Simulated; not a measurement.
# InAs monolayer under biaxial strain in the plane of the sheet, part 2 of 2

Wanted: the shifts of the zone-centre modes of InAs monolayer with strain.

DFT PBE, scalar-relativistic, plane waves, PAW; PAW set soft_1.

So far, highest optical mode at the zone centre (no LO-TO term) (cm⁻¹): step 4 (zone-centre response at rest) 222.

### Step 6. Modes of this member: biaxial strain of +4 % in the plane of the sheet

The zone-centre modes follow for biaxial strain of +4 % in the plane of the sheet.

Contents of input.yaml:

```yaml
crystal:
  lattice:
    - [4.5352866726, 0.0, 0.0]
    - [-2.2676433363, 3.9276734719, 0.0]
    - [0.0, 0.0, 25.0]
  atoms:
    - { symbol: In, position: [0.3333333333, 0.6666666667, 0.4115428517] }
    - { symbol: As, position: [0.6666666667, 0.3333333333, 0.3884571483] }
  periodic: [true, true, false]
kpoints:
  mp_grid: { grid: [9, 9, 1] }
hamiltonian:
  xc: pbe
  pseudopotentials: { kind: paw, paw: { folder: soft_1 } }
scf:
  occupations: { method: gaussian, width: 0.02 }
output:
  eigenvalues: true
phonons:
  method: dfpt
```

Command:

```console
$ dft run input.yaml --threads 8 --pin off --max-ram 16384MiB --backend cpu --events-out ev --progress --plain --runs-dir out
```

It took 9.3 s on 8 threads of INTEL XEON PLATINUM 8581C at 2.30GHz (Emerald Rapids), shared host; peak memory 1.5 GiB.

This step gave:

| Quantity | Value |
| --- | --- |
| sum-rule residual before enforcement | 4.93e-5 eV/Å² |
| highest optical mode at the zone centre (no LO-TO term) | 192.4 cm⁻¹ |
| lowest optical zone-centre mode | 111.0 cm⁻¹ |

Without the LO-TO term. Patterns of degenerate modes are one choice out of their space. Modes at Γ, with each element's share of the kinetic energy:

```csv
mode,frequency (cm⁻¹),symmetry,In %,As %
1,0.0,acoustic,61,39
2,0.0,acoustic,61,39
3,0.0,acoustic,61,39
4,111.0,A1,39,61
5,192.4,E,39,61
6,192.4,E,39,61
```

Displacements in mode 4 (111.0 cm⁻¹), the largest set to 1:
```
In1  0.00  0.00 -0.65
As2  0.00  0.00  1.00
```

Displacements in mode 6 (192.4 cm⁻¹), the largest set to 1:
```
In1  0.00 -0.65  0.00
As2  0.00  1.00  0.00
```

The lowest optical mode is real, 111 cm⁻¹, and the highest lies at 192.4 cm⁻¹.

### Step 7. Relaxation of a member: biaxial strain of -3 % in the plane of the sheet

The cell takes a biaxial strain of -3 % in the plane of the sheet. The cell is held, and the atoms relax in it.

input.yaml, the sections that differ from step 6:

```yaml
crystal:
  lattice:
    - [4.2300269927, 0.0, 0.0]
    - [-2.1150134963, 3.6633108343, 0.0]
    - [0.0, 0.0, 25.0]
  atoms:
    - { symbol: In, position: [0.3333333333, 0.6666666667, 0.4142828728] }
    - { symbol: As, position: [0.6666666667, 0.3333333333, 0.3857171272] }
  periodic: [true, true, false]
output:
  forces: true
  stress: true
  eigenvalues: true
relax:
  adjacent_minimum: "off"
  f_tol: 0.001
  max_steps: 60
# kpoints, hamiltonian, scf: as in step 6
# phonons: removed
```

Elapsed: 3.5 s, on 8 threads; peak memory 0.9 GiB.

Relaxation path:

```csv
step,energy less that of the first step (eV),largest force component (eV/Å)
1,0.0000,0.0950
2,-0.0016,0.0150
3,-0.0016,0.0008
4,-0.0016,0.0008
```

The run keeps the 6 symmetry operations that it works with, so distortions that break them were not tested.

The atoms that moved most (Å):

```csv
atom,dx,dy,dz,length
In1,0.000,0.000,0.017,0.017
As2,0.000,0.000,-0.017,0.017
```

Final coordinates:

```xyz
2
Lattice="4.2300 0.0000 0.0000 -2.1150 3.6633 0.0000 0.0000 0.0000 25.0000" Properties=species:S:1:pos:R:3
In    0.0000    2.4422   10.3738
As    2.1150    1.2211    9.6262
```

Numbers from this step:

| Item | Value |
| --- | --- |
| gap on the k-mesh | 1.098 eV |
| area per atom | 7.748 Å² |

The largest force component left is 0.83 meV/Å.

### Step 8. Modes of this member: biaxial strain of -3 % in the plane of the sheet

The zone-centre modes follow for biaxial strain of -3 % in the plane of the sheet.

input.yaml, the sections that differ from step 7:

```yaml
crystal:
  lattice:
    - [4.2300269927, 0.0, 0.0]
    - [-2.1150134963, 3.6633108344, 0.0]
    - [0.0, 0.0, 25.0]
  atoms:
    - { symbol: In, position: [0.3333333333, 0.6666666667, 0.4149504579] }
    - { symbol: As, position: [0.6666666667, 0.3333333333, 0.3850495421] }
  periodic: [true, true, false]
scf:
  occupations: { method: fixed }
output:
  eigenvalues: true
phonons:
  method: dfpt
# kpoints, hamiltonian: as in step 7
# relax: removed
```

Wall time 10 s (8 threads); peak memory 1.4 GiB; 66 s of CPU time.

Numbers from this step:

- sum-rule residual before enforcement: 2.21e-4 eV/Å²
- highest optical mode at the zone centre (no LO-TO term): 240.3 cm⁻¹
- lowest optical zone-centre mode: 132.6 cm⁻¹

Without the LO-TO term. Patterns of degenerate modes are one choice out of their space. The modes at Γ (shares of kinetic energy by element, %):

```csv
mode,frequency (cm⁻¹),symmetry,In %,As %
1,0.0,acoustic,61,39
2,0.0,acoustic,61,39
3,0.0,acoustic,61,39
4,132.6,A1,39,61
5,240.3,E,39,61
6,240.3,E,39,61
```

The lowest optical mode is real, 133 cm⁻¹, and the highest lies at 240.3 cm⁻¹.

For the highest optical mode at the zone centre (no LO-TO term), step 4 gave 222 cm⁻¹; this run, with strain -3 %, gives 240 cm⁻¹ (+8 %).

### Step 9. The series together

The members are set side by side, also those not shown above.

Energies are extrapolated to zero smearing, and E0 is that at rest; members with a gap under 0.05 eV are left out; the cell is clamped and the atoms are relaxed. State of the crystal along the series:

```csv
strain (%),E - E0 (meV/atom),gap on mesh (eV)
-3,25.47,1.098
-2,11.17,1.005
-1,2.757,0.9034
0,0,0.7909
1,2.626,0.5985
2,10.31,0.4218
3,22.7,0.2614
4,39.41,0.1215
```

Optical modes are counted from below at rest and tracked from member to member by their patterns, and modes that stay within 0.3 cm⁻¹ of each other stand once; labels, where given, are those at rest; members with a gap under 0.05 eV are left out; the cell is clamped and the atoms are relaxed. Optical modes along the series:

```csv
strain (%),optical mode 1 A1 (cm⁻¹),optical mode 2 E (cm⁻¹)
-3,132.6,240.3
-2,127.8,235
-1,123.6,229.1
0,120,222.5
1,117,215.4
2,114.5,208
3,112.5,200.3
4,111,192.4
```

Value and slope at zero strain of a cubic (a lower polynomial where under five rows exist) through the rows within 2 % of rest. Slopes at rest:

```csv
mode,frequency (cm⁻¹),shift per percent of strain (cm⁻¹)
optical mode 1 A1,120,-3.3
optical mode 2 E,222.5,-6.84
```

### Step 10. Summary of results

| Property | Result |
| --- | --- |
| members | 8 |
| highest optical mode at the zone centre (no LO-TO term), at rest | 222.5 cm⁻¹ |
| optical mode 1 A1, shift per percent | -3.30 cm⁻¹ |
| optical mode 2 E, shift per percent | -6.84 cm⁻¹ |

The fastest shift in the table of slopes is -6.8 cm⁻¹ for each percent (optical mode 2 E). The gap on the mesh falls to 0.12 eV within the series. At strain (%) 5 the gap on the mesh is under 0.05 eV, where mesh and smearing no longer suit, so this member is left out. These are harmonic frequencies at zero temperature: anharmonic shifts, linewidths and thermal expansion are left out. The starting cell was built on a prototype and not taken from a measurement. Only the zone centre was solved, so an instability at another wavevector cannot show here. In a sheet the LO-TO splitting vanishes at the zone centre, so no such term is missing here.

[Logs are printed without paths, hosts, clocks, repeated set-up lines and the standing remarks that a program may print on its own settings, such as how far it seeks lower states.]

[Hosts, paths, dates, database ids (printed as entryN), source tags and the programs' standing remarks are cut or masked in the printed files.]
